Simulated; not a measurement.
# Effective band structure of EuMgAl4Si4 (Eu on 50 % of the Mg sites, one arrangement)

Wanted: the spectral function A(k,E) of EuMgAl4Si4 (Eu on 50 % of the Mg sites, one arrangement) along the parent's path. Spin–orbit coupling is left out of the bands unless a step names it.

Program: an electronic-structure code. Level of theory: DFT, PBEsol+U, plane-wave PAW, default files, scalar-relativistic. Results are calculated unless marked as measured.

The structure was built from a prototype and need not be the compound's stable phase.

## Step 1: The starting structure

The structure is monoclinic, space group C2/m (No. 12). The conventional cell has a = 15.530 Å, b = 4.120 Å, c = 7.136 Å, α = 90.00°, β = 117.35°, γ = 90.00°. Si has 4 Al at 2.52 to 2.70 Å and 1 Eu at 2.91 Å and 2 Mg at 2.91 Å nearest. Nearest to Si lie 4 Al at 2.52 to 2.70 Å and 1 Mg at 2.91 Å and 2 Eu at 2.91 Å. Al has 4 Si at 2.52 to 2.70 Å nearest. Nearest to Al lie 4 Si at 2.52 to 2.70 Å. Nearest to Mg lie 6 Si at 2.91 Å. Nearest to Eu lie 6 Si at 2.91 Å. It derives from MgAl2Si2. How the cell was made: substitutional alloy; site: Mg; solute: Eu; fraction 0.5; sites picked by the rule 'random', which a small cell need not show; lattice typed at the start. Farther neighbours are not listed.

## Step 2: Relaxing the atoms

Atoms near a foreign or missing neighbour move off the ideal sites, so they are relaxed first.

Input file input.yaml:

```yaml
crystal:
  lattice:
    - [-4.1199853522, 0.0, 6.896789375]
    - [-4.1199853522, 0.0, -6.896789375]
    - [4.1199853522, -7.1360239565, 0.0]
  atoms:
    - { symbol: Si, position: [0.5448341667, 0.7884991667, 0.3333333334] }
    - { symbol: Si, position: [0.5448341667, 0.7884991667, 0.8333333334] }
    - { symbol: Si, position: [0.0448341667, 0.2884991667, 0.3333333334] }
    - { symbol: Si, position: [0.0448341667, 0.2884991667, 0.8333333334] }
    - { symbol: Si, position: [0.4551658334, 0.2115008334, 0.1666666667] }
    - { symbol: Si, position: [0.4551658334, 0.2115008334, 0.6666666666] }
    - { symbol: Si, position: [0.9551658334, 0.7115008334, 0.1666666667] }
    - { symbol: Si, position: [0.9551658334, 0.7115008334, 0.6666666666] }
    - { symbol: Al, position: [0.3493156666, 0.9840176667, 0.3333333334] }
    - { symbol: Al, position: [0.3493156666, 0.9840176667, 0.8333333334] }
    - { symbol: Al, position: [0.8493156667, 0.4840176666, 0.3333333334] }
    - { symbol: Al, position: [0.8493156667, 0.4840176666, 0.8333333334] }
    - { symbol: Al, position: [0.6506843334, 0.0159823334, 0.1666666667] }
    - { symbol: Al, position: [0.6506843334, 0.0159823334, 0.6666666666] }
    - { symbol: Al, position: [0.1506843334, 0.5159823334, 0.1666666667] }
    - { symbol: Al, position: [0.1506843334, 0.5159823334, 0.6666666666] }
    - { symbol: Mg, position: [0.5, 0.5, 0.5] }
    - { symbol: Mg, position: [0.5, 0.5, 0.0] }
    - { symbol: Eu, position: [0.0, 0.0, 0.5], spin: 7.0 }
    - { symbol: Eu, position: [0.0, 0.0, 0.0], spin: 7.0 }
magnetization:
  spin_polarized: true
kpoints:
  mp_grid: { grid: [6, 6, 4] }
scf:
  occupations: { method: fermi_dirac, width: 0.05 }
  n_extra_bands: 22
hamiltonian:
  xc: pbesol
  pseudopotentials: { kind: paw }
  hubbard: [{ species: Eu, l: f, u_eff: 6 }]
output:
  forces: true
relax:
  f_tol: 0.04
  max_steps: 40
```

Command:

```sh
$ dft run input.yaml --threads 4 --pin off --max-ram 12288MiB --backend cpu --events-out ev --progress --plain --runs-dir out
```

Numbers of over 12 decimals in the logs are rounded to 6 here.

The program printed:

```text
Warning: the band count 77 (scf.n_extra_bands) hosts the net moment |M| = 14.0000 μB (N_el = 110) but caps the reachable moment at 2·n_bands − N_el = 44.0000 μB, below the 82 bands that the automatic rule leaves for it — a moment growing past the seed, or the majority channel's smearing tail, pins there with fewer empty majority states than that count leaves; raise or omit scf.n_extra_bands unless the cap is intended
Si: projections on atomic orbitals take those of the free atom [Ne] 3s2 3p2, of charge +0.00 (hamiltonian.pseudopotentials.projection_atoms); the dataset's partial waves leave at most 6.1e-8 of an orbital's norm unspanned inside its sphere
Al: projections on atomic orbitals take those of the free atom [Ne] 3s2 3p1, of charge +0.00 (hamiltonian.pseudopotentials.projection_atoms); the dataset's partial waves leave at most 3.3e-8 of an orbital's norm unspanned inside its sphere
Mg: projections on atomic orbitals take those of the free atom [He] 2s2 2p6 3s2, of charge +0.00 (hamiltonian.pseudopotentials.projection_atoms); the dataset's partial waves leave at most 2.0e-8 of an orbital's norm unspanned inside its sphere
Eu: projections on atomic orbitals take those of the free atom [Kr 4d10] 4f7 5s2 5p6 5d0 6s2, of charge +0.00 (hamiltonian.pseudopotentials.projection_atoms); the dataset's partial waves leave at most 1.0e-3 of an orbital's norm unspanned inside its sphere
scf.n_extra_bands = 22 over 55 filled bands (N_el = 110.0): the run solves 77 bands
Engine: dft, x86_64-unknown-linux-gnu
Pseudopotentials: kind: paw
Pseudopotential: Si, paw, valence charge 4, recommended cutoff 420 eV (normal), Si.paw
Pseudopotential: Al, paw, valence charge 3, recommended cutoff 420 eV (normal), Al.paw
Pseudopotential: Mg, paw, valence charge 10, recommended cutoff 420 eV (normal), Mg.paw
Pseudopotential: Eu, paw, valence charge 17, recommended cutoff 420 eV (normal), Eu.paw
Functional definition: PBEsol
  exchange = pbesol_x
  correlation = pbesol_c
Crystal: 20 atoms, lattice volume = 405.536 Å³
Basis set: ecut = 420 eV, 7941 PW (Γ), exchange–correlation on 108×108×120 points (8 copies of the dense FFT grid, shifted against one another)
Bands: 77, of which v1, the nominal top of the filled ones, is band 55 counted from 1 (54 counted from 0)
Symmetry: 4 space group operations
Space group: C2/m (ITA 12), of the structure as read, at distance tolerance 7.4e-5 Å
Magnetic group: BNS 12.58 (UNI 65), of the structure as read, at distance tolerance 7.4e-5 Å
k-points: 76 of 144
Non-local potential: Si, projectors of the file, l = 0: 2, l = 1: 2, l = 2: 2
Non-local potential: Al, projectors of the file, l = 0: 2, l = 1: 2, l = 2: 1
Non-local potential: Mg, projectors of the file, l = 0: 3, l = 1: 2, l = 2: 1
Non-local potential: Eu, projectors of the file, l = 0: 3, l = 1: 2, l = 2: 2, l = 3: 3
PAW form: soft (Blöchl's): semilocal exchange-correlation on the pseudo side does not see the compensation charge
PAW frozen core: Si, regenerated for the run's functional, and the local potential with it (the file was generated under x = pbe(κ = 0.804, μ = 0.219515), c = pbe(β = 0.066725))
PAW frozen core: Al, regenerated for the run's functional, and the local potential with it (the file was generated under x = pbe(κ = 0.804, μ = 0.219515), c = pbe(β = 0.066725))
PAW frozen core: Mg, regenerated for the run's functional, and the local potential with it (the file was generated under x = pbe(κ = 0.804, μ = 0.219515), c = pbe(β = 0.066725))
PAW frozen core: Eu, regenerated for the run's functional, and the local potential with it (the file was generated under x = pbe(κ = 0.804, μ = 0.219515), c = pbe(β = 0.066725))
PAW one-centre angular grid: Si, 110 points (default); XC on 64 Gauss nodes
PAW one-centre angular grid: Al, 110 points (default); XC on 64 Gauss nodes
PAW one-centre angular grid: Mg, 110 points (default); XC on 64 Gauss nodes
PAW one-centre angular grid: Eu, 590 points (default); XC on 64 Gauss nodes
Initial density: superposition of atomic densities (chi_scale 0.1, normalization cell, long waves kept (reshape's long-wave potential 0.05 eV rms))
Starting moments: Σ|m| = 14 μB on 2 of 20 sites
Initial wavefunctions: pseudopotential atomic-orbital guess
Functional: x = pbesol(κ = 0.804, μ = 0.123457), c = pbesol(β = 0.046)
SCF iter   1: F=—  HF=-30321.894010 eV  |F-HF|=—  |Δ(HF+E_count)|=         —  Δρ=1.38e-1 (↑1.38e-1 ↓1.11e-1)  dr2=1.31e1  dr2_m=5.66e1  M=14.218 μB ∫|m|=15.267 μB  β_m=1.00  ethr=3.10e-3  ⟨swp⟩=10.1  Hψ=61585  notcnv=0  defer=17
preconditioner: auto → Kerker (q_TF=auto, 2.195 Å⁻¹)  [metal: Δε(μ)=0.013 eV  Ē_g=6.902 eV  σ=0.050 eV  W_gap=0.06  n_scr=70 (ndim 8)  ℏωp=16.3 eV  f_vac=0.000  D(μ)=2.40/eV (n_scr^D=12)]
spin=Collinear: Kerker preconditioning applied to the charge; magnetization (m = ρ↑ − ρ↓) channel mixes plain (no charge-response kernel on spin).
SCF iter   2: F=—  HF=-30307.778850 eV  |F-HF|=—  |Δ(HF+E_count)|=    1.41e1  Δρ=2.28e-2 (↑2.28e-2 ↓1.61e-2)  dr2=6.01e0  dr2_m=7.55e-1  M=14.035 μB ∫|m|=14.847 μB  β_m=1.00  ethr=3.10e-3  ⟨swp⟩=3.4  Hψ=27845  notcnv=0  defer=1231
SCF iter   3: F=—  HF=-30311.851536 eV  |F-HF|=—  |Δ(HF+E_count)|=    4.07e0  Δρ=6.48e-3 (↑6.48e-3 ↓5.62e-3)  dr2=1.09e0  dr2_m=1.23e-2  M=13.999 μB ∫|m|=14.628 μB  β_m=0.30  ethr=3.10e-3  ⟨swp⟩=4.1  Hψ=21992  notcnv=0  defer=1280
SCF iter   4: F=—  HF=-30317.325839 eV  |F-HF|=—  |Δ(HF+E_count)|=    5.47e0  Δρ=3.27e-3 (↑2.16e-3 ↓3.27e-3)  dr2=1.15e-1  dr2_m=1.36e-2  M=13.997 μB ∫|m|=14.580 μB  β_m=0.30  ethr=9.91e-4  ⟨swp⟩=3.4  Hψ=21200  notcnv=0  defer=1281
SCF iter   5: F=—  HF=-30320.952505 eV  |F-HF|=—  |Δ(HF+E_count)|=    3.63e0  Δρ=3.62e-3 (↑2.51e-3 ↓3.62e-3)  dr2=5.28e-2  dr2_m=2.85e-2  M=13.987 μB ∫|m|=14.539 μB  β_m=0.30  ethr=1.04e-4  ⟨swp⟩=2.7  Hψ=22600  notcnv=0  defer=1243
SCF iter   6: F=—  HF=-30322.338149 eV  |F-HF|=—  |Δ(HF+E_count)|=    1.39e0  Δρ=4.87e-3 (↑4.87e-3 ↓2.51e-3)  dr2=2.83e-2  dr2_m=4.92e-2  M=13.963 μB ∫|m|=14.491 μB  β_m=0.30  ethr=4.80e-5  ⟨swp⟩=3.2  Hψ=21545  notcnv=0  defer=1249
SCF iter   7: F=—  HF=-30322.972753 eV  |F-HF|=—  |Δ(HF+E_count)|=   6.35e-1  Δρ=2.44e-3 (↑1.70e-3 ↓2.44e-3)  dr2=5.32e-3  dr2_m=1.51e-2  M=13.983 μB ∫|m|=14.509 μB  β_m=1.00  ethr=2.58e-5  ⟨swp⟩=2.0  Hψ=21190  notcnv=0  defer=1250
SCF iter   8: F=—  HF=-30323.313703 eV  |F-HF|=—  |Δ(HF+E_count)|=   3.41e-1  Δρ=5.80e-4 (↑5.80e-4 ↓5.53e-4)  dr2=3.37e-4  dr2_m=1.14e-3  M=13.984 μB ∫|m|=14.495 μB  β_m=0.30  ethr=4.84e-6  ⟨swp⟩=2.0  Hψ=20126  notcnv=0  defer=1250
[...]
SCF iter   7: F=—  HF=-30323.366081 eV  |F-HF|=—  |Δ(HF+E_count)|=   6.45e-1  Δρ=2.47e-3 (↑1.70e-3 ↓2.47e-3)  dr2=5.12e-3  dr2_m=1.53e-2  M=14.000 μB ∫|m|=14.504 μB  β_m=1.00  ethr=1.90e-5  ⟨swp⟩=2.1  Hψ=20796  notcnv=0  defer=1277
SCF iter   8: F=—  HF=-30323.709125 eV  |F-HF|=—  |Δ(HF+E_count)|=   3.43e-1  Δρ=5.58e-4 (↑5.58e-4 ↓5.46e-4)  dr2=2.30e-4  dr2_m=1.09e-3  M=14.002 μB ∫|m|=14.493 μB  β_m=0.30  ethr=4.65e-6  ⟨swp⟩=2.0  Hψ=19426  notcnv=0  defer=1277
SCF iter   9: F=—  HF=-30323.830363 eV  |F-HF|=—  |Δ(HF+E_count)|=   1.21e-1  Δρ=5.87e-4 (↑3.62e-4 ↓5.87e-4)  dr2=5.29e-4  dr2_m=7.55e-4  M=14.004 μB ∫|m|=14.494 μB  β_m=1.00  ethr=2.09e-7  ⟨swp⟩=3.0  Hψ=18712  notcnv=0  defer=1277
SCF iter  10: F=—  HF=-30323.892926 eV  |F-HF|=—  |Δ(HF+E_count)|=   6.26e-2  Δρ=4.71e-4 (↑4.71e-4 ↓1.41e-4)  dr2=3.55e-4  dr2_m=3.43e-4  M=14.003 μB ∫|m|=14.491 μB  β_m=0.30  ethr=2.09e-7  ⟨swp⟩=2.5  Hψ=18161  notcnv=0  defer=1277
Mixer restart at iter 10: flushing history
spin-set hold released at iteration 10 (settled: charge residual and site-moment steps within their bounds): the magnetisation degrees of freedom join the quasi-Newton model from the next iteration; the mixer history was flushed
SCF iter  11: F=—  HF=-30323.920330 eV  |F-HF|=—  |Δ(HF+E_count)|=   2.74e-2  Δρ=1.98e-4 (↑1.37e-4 ↓1.98e-4)  dr2=4.12e-5  dr2_m=1.02e-4  M=14.005 μB ∫|m|=14.493 μB  β_m=0.65  ethr=2.09e-7  ⟨swp⟩=2.0  Hψ=17552  notcnv=0  defer=1277
SCF iter  12: F=—  HF=-30323.950345 eV  |F-HF|=—  |Δ(HF+E_count)|=   3.00e-2  Δρ=1.21e-3 (↑1.21e-3 ↓7.95e-5)  dr2=4.62e-3  dr2_m=1.52e-3  M=13.999 μB ∫|m|=14.481 μB  β_m=0.48  ethr=3.75e-8  ⟨swp⟩=3.5  Hψ=28280  notcnv=0  defer=1277
SCF iter  13: F=—  HF=-30323.948506 eV  |F-HF|=—  |Δ(HF+E_count)|=   1.84e-3  Δρ=1.54e-4 (↑1.54e-4 ↓1.04e-4)  dr2=7.52e-6  dr2_m=6.16e-5  M=14.005 μB ∫|m|=14.489 μB  β_m=0.74  ethr=3.75e-8  ⟨swp⟩=3.6  Hψ=25432  notcnv=0  defer=1275
SCF iter  14: F=—  HF=-30323.948538 eV  |F-HF|=—  |Δ(HF+E_count)|=   3.25e-5  Δρ=6.42e-5 (↑6.42e-5 ↓2.54e-5)  dr2=5.51e-6  dr2_m=7.35e-6  M=14.005 μB ∫|m|=14.489 μB  β_m=0.87  ethr=6.84e-9  ⟨swp⟩=2.1  Hψ=17366  notcnv=0  defer=1275
SCF iter  15: F=-30323.948539 eV  HF=-30323.948539 eV  |F-HF|=9.38e-9  |Δ(HF+E_count)|=   5.48e-7  Δρ=1.47e-6 (↑1.36e-6 ↓1.47e-6)  dr2=4.46e-8  dr2_m=3.66e-9  M=14.005 μB ∫|m|=14.490 μB  ethr=9.09e-11  ⟨swp⟩=2.7  Hψ=35079  notcnv=0
SCF 1 converged in 15 iterations: F = -30323.948539 eV  dr2 = 4.46e-8
WARN: a single-point calculation of the run's input, under the relaxation's own `scf.mixing.negative_modes` where the relaxation goes by `scf.lower_state_search: light` itself or types `scf.max_iter`, was made at the relaxed geometry, from the atoms, in 15 SCF iterations in all. It converged -0.0 meV from the relaxation's final energy, with moments (-0.01, -0.01, -0.02, -0.02, -0.01, -0.01, -0.02, -0.02, 0.00, 0.00,  [...]
SCF converged after 6 iterations
Magnetization: 14.0055 μB (62.0027 up, 47.9973 down)
Absolute magnetization: 14.4918 μB (∫|ρ↑−ρ↓|, with the PAW one-centre terms)
Spin contamination: 0.1374 ħ² per cell (⟨S²⟩ above its minimum at these occupations)
Per-site moments (μB) at R_I (Å): [(-0.00797222, 1.019173), (-0.00797222, 1.019173), (-0.016301, 1.023933), (-0.016301, 1.023933), (-0.00797222, 1.019173), (-0.00797222, 1.019173), (-0.016301, 1.023933), (-0.016301, 1.023933), (-0.00146664, 1.039295), (-0.00146664, 1.039295), (-0.00483551, 1.019173), (-0.00483551, 1.019173), (-0.00146664, 1.039295), (-0.00146664, 1.039295), (-0.00483551, 1.019173), (-0.00483551, 1.019173), (-0.00370618, 1.196634), (-0.00370618, 1.196634), (6.829680, 1.227824), (6.829680, 1.227824)]
Free energy (F): -30323.948539 eV
Harris-Foulkes:  -30323.948539 eV  (|F-HF|=4.18e-8)
Internal energy: -30323.918780 eV  (E = F + TS)
E sigma→0 (E₀):  -30323.933659 eV
Entropy (-TS):   -0.029759 eV (-1.488 meV/atom)
Fermi energy:    7.392275 eV
--- Per-component energies (eV) ---
  E_band       = -678.819657
  E_kinetic    = 1361.689763
  E_local      = -9183.743258  (includes V_loc(G=0)·N_el)
  E_nonlocal   = 1441.033903
  E_hartree    = 3692.984355
  E_xc         = -1161.639593
  E_vxc        = -1086.810460  (∫ρ·V_xc dr)
  E_hubbard    = 0.471353  (on-site DFT+U / exact-exchange correction)
  E_vhub       = -40.754262  (the Hubbard potential's part of the band-sum identity)
  E_paw        = -20770.225419  (= ΣΔE_a)
  E_vpaw       = -556.190951  (= ΣTr[D̂ρ^β])
  E_aug_tail   = 0.000033  (compensation charges beyond the density's cutoff)
  E_ewald      = -5706.186902
  E_core_change = 1.696984  (= ΣΔE_core)
  E_smearing   = -0.029759  (= −TS)
  E_closure    = -0.000000  (closes the sum)
  Σ components = -30323.948539   (vs F -30323.948539, Δ=0.00e0)
--- Forces (eV/Å), atoms counted from 1 ---
  atom   1  Si    -0.00317907    -0.00190712    -0.01414560
  atom   2  Si    -0.00317907    -0.00190712    -0.01414560
  atom   3  Si    -0.01126333    -0.00655696     0.00129988
  atom   4  Si    -0.01126333    -0.00655696     0.00129988
  atom   5  Si     0.00317907     0.00190712     0.01414560
  atom   6  Si     0.00317907     0.00190712     0.01414560
  atom   7  Si     0.01126333     0.00655696    -0.00129988
  atom   8  Si     0.01126333     0.00655696    -0.00129988
  atom   9  Al    -0.00458730    -0.00259440    -0.00559662
  atom  10  Al    -0.00458730    -0.00259440    -0.00559662
  atom  11  Al     0.00078969     0.00057621    -0.00859570
  atom  12  Al     0.00078969     0.00057621    -0.00859570
  atom  13  Al     0.00458730     0.00259440     0.00559662
  atom  14  Al     0.00458730     0.00259440     0.00559662
  atom  15  Al    -0.00078969    -0.00057621     0.00859570
  atom  16  Al    -0.00078969    -0.00057621     0.00859570
  atom  17  Mg     0.00000000    -0.00000000     0.00000000
  atom  18  Mg     0.00000000     0.00000000     0.00000000
  atom  19  Eu     0.00000000     0.00000000     0.00000000
  atom  20  Eu     0.00000000     0.00000000     0.00000000
  max |Σ_I F_I| component: 5.42e-19 eV/Å
--- Band table (eV; the first three rows and the last of 152) ---
  k-point 0 ↑: bands = [... 51 lower, 5.7443, 6.0724, 6.0947, 6.3410, 6.3993, 6.4257, 6.4785, 6.6203, ... 18 higher]
  k-point 1 ↑: bands = [... 51 lower, 5.7488, 5.8509, 5.8581, 5.9095, 5.9670, 6.4138, 6.4364, 6.5435, ... 18 higher]
  k-point 2 ↑: bands = [... 51 lower, 5.6470, 5.7870, 5.7870, 5.8189, 5.8189, 6.2317, 6.2317, 6.9015, ... 18 higher]
  k-point 75 ↓: bands = [... 51 lower, 8.3575, 9.3614, 9.3614, 9.8630, 9.8630, 10.2850, 10.2850, 10.3291, ... 18 higher]
--- Relaxed structure (4 steps of the walk, 4 accepted, 0 SCFs on fresh bases) ---
  F+E_penalty+E_count = -30323.94853874 eV   max|allowed force component| = 1.415e-2 eV/Å
  atoms:
    - { symbol: Si, position: [0.529662, 0.787889, 0.329461] }
    - { symbol: Si, position: [0.529662, 0.787889, 0.829461] }
    - { symbol: Si, position: [0.048799, 0.302057, 0.337765] }
    - { symbol: Si, position: [0.048799, 0.302057, 0.837765] }
    - { symbol: Si, position: [0.470338, 0.212111, 0.170539] }
    - { symbol: Si, position: [0.470338, 0.212111, 0.670539] }
    - { symbol: Si, position: [0.951201, 0.697943, 0.162235] }
    - { symbol: Si, position: [0.951201, 0.697943, 0.662235] }
    - { symbol: Al, position: [0.347209, 0.983498, 0.332603] }
    - { symbol: Al, position: [0.347209, 0.983498, 0.832603] }
    - { symbol: Al, position: [0.855783, 0.482341, 0.334465] }
    - { symbol: Al, position: [0.855783, 0.482341, 0.834465] }
    - { symbol: Al, position: [0.652791, 0.016502, 0.167397] }
    - { symbol: Al, position: [0.652791, 0.016502, 0.667397] }
    - { symbol: Al, position: [0.144217, 0.517659, 0.165535] }
    - { symbol: Al, position: [0.144217, 0.517659, 0.665535] }
    - { symbol: Mg, position: [0.5, 0.5, 0.500000] }
    - { symbol: Mg, position: [0.5, 0.5, -8.311656467240345e-19] }
    - { symbol: Eu, position: [5.375387115027741e-17, 5.726843131223824e-17, 0.500000] }
    - { symbol: Eu, position: [-4.5567391165115594e-18, -1.0421789545507272e-18, -8.311656467240345e-19] }
```

The job ended after 12 min (4 threads of Intel Xeon Platinum 8259CL at 2.50GHz (Skylake/Cascade Lake), shared host; peak memory 4.9 GiB; 46 min of CPU time).

The steps of the relaxation:

| step | energy less that of the first step (eV) | largest force component (eV/Å) |
| --- | --- | --- |
| 1 | 0.0000 | 0.7610 |
| 2 | -0.3395 | 0.4085 |
| 3 | -0.3951 | 0.0592 |
| 4 | -0.3971 | 0.0141 |
| 4 | -0.3971 | 0.0141 |

The run keeps the 4 symmetry operations that it works with, so distortions that break them were not tested.

The atoms that moved most (Å):

| atom | dx | dy | dz | length |
| --- | --- | --- | --- | --- |
| Si1 | 0.049 | 0.028 | -0.100 | 0.115 |
| Si2 | 0.049 | 0.028 | -0.100 | 0.115 |
| Si5 | -0.049 | -0.028 | 0.100 | 0.115 |
| Si6 | -0.049 | -0.028 | 0.100 | 0.115 |
| Si7 | 0.054 | 0.032 | 0.066 | 0.091 |
| Si8 | 0.054 | 0.032 | 0.066 | 0.091 |
| Si3 | -0.054 | -0.032 | -0.066 | 0.091 |
| Si4 | -0.054 | -0.032 | -0.066 | 0.091 |

Final coordinates:

```cif
data_structure
_symmetry_space_group_name_H-M 'P 1'
_symmetry_Int_Tables_number 1
_cell_length_a 8.0337
_cell_length_b 8.0337
_cell_length_c 8.2400
_cell_angle_alpha 104.858
_cell_angle_beta 104.858
_cell_angle_gamma 118.294
_cell_volume 405.54
loop_
_atom_site_label
_atom_site_type_symbol
_atom_site_fract_x
_atom_site_fract_y
_atom_site_fract_z
_atom_site_occupancy
Si1 Si 0.52966 0.78789 0.32946 1
Si2 Si 0.52966 0.78789 0.82946 1
Si3 Si 0.04880 0.30206 0.33777 1
Si4 Si 0.04880 0.30206 0.83777 1
Si5 Si 0.47034 0.21211 0.17054 1
Si6 Si 0.47034 0.21211 0.67054 1
Si7 Si 0.95120 0.69794 0.16223 1
Si8 Si 0.95120 0.69794 0.66223 1
Al9 Al 0.34721 0.98350 0.33260 1
Al10 Al 0.34721 0.98350 0.83260 1
Al11 Al 0.85578 0.48234 0.33447 1
Al12 Al 0.85578 0.48234 0.83447 1
Al13 Al 0.65279 0.01650 0.16740 1
Al14 Al 0.65279 0.01650 0.66740 1
Al15 Al 0.14422 0.51766 0.16553 1
Al16 Al 0.14422 0.51766 0.66553 1
Mg17 Mg 0.50000 0.50000 0.50000 1
Mg18 Mg 0.50000 0.50000 0.00000 1
Eu19 Eu 0.00000 0.00000 0.50000 1
Eu20 Eu 0.00000 0.00000 0.00000 1
```

Numbers from this step:

```
free energy             : -30323.9485 eV
energy at zero smearing : -30323.9337 eV
smearing term TS        : 0.02976 eV
Fermi energy            : 7.392 eV
magnetization           : 14.01 μB
absolute magnetization  : 14.49 μB
symmetry operations     : 4
```

The relaxation ends 20 meV an atom lower, with a largest force component of 0.014 eV/Å.

(Continued in part 2 of 4.)

[Logs are printed without paths, hosts, clocks, repeated set-up lines and the standing remarks that a program may print on its own settings, such as how far it seeks lower states.]

[Hosts, paths, dates, database ids (printed as entryN), source tags and the programs' standing remarks are cut or masked in the printed files.]

[Maps of the electrostatic potential energy from the program leave out the sawtooth potential of an applied field or a dipole correction, so their vacuum need not be flat; work functions include it.]
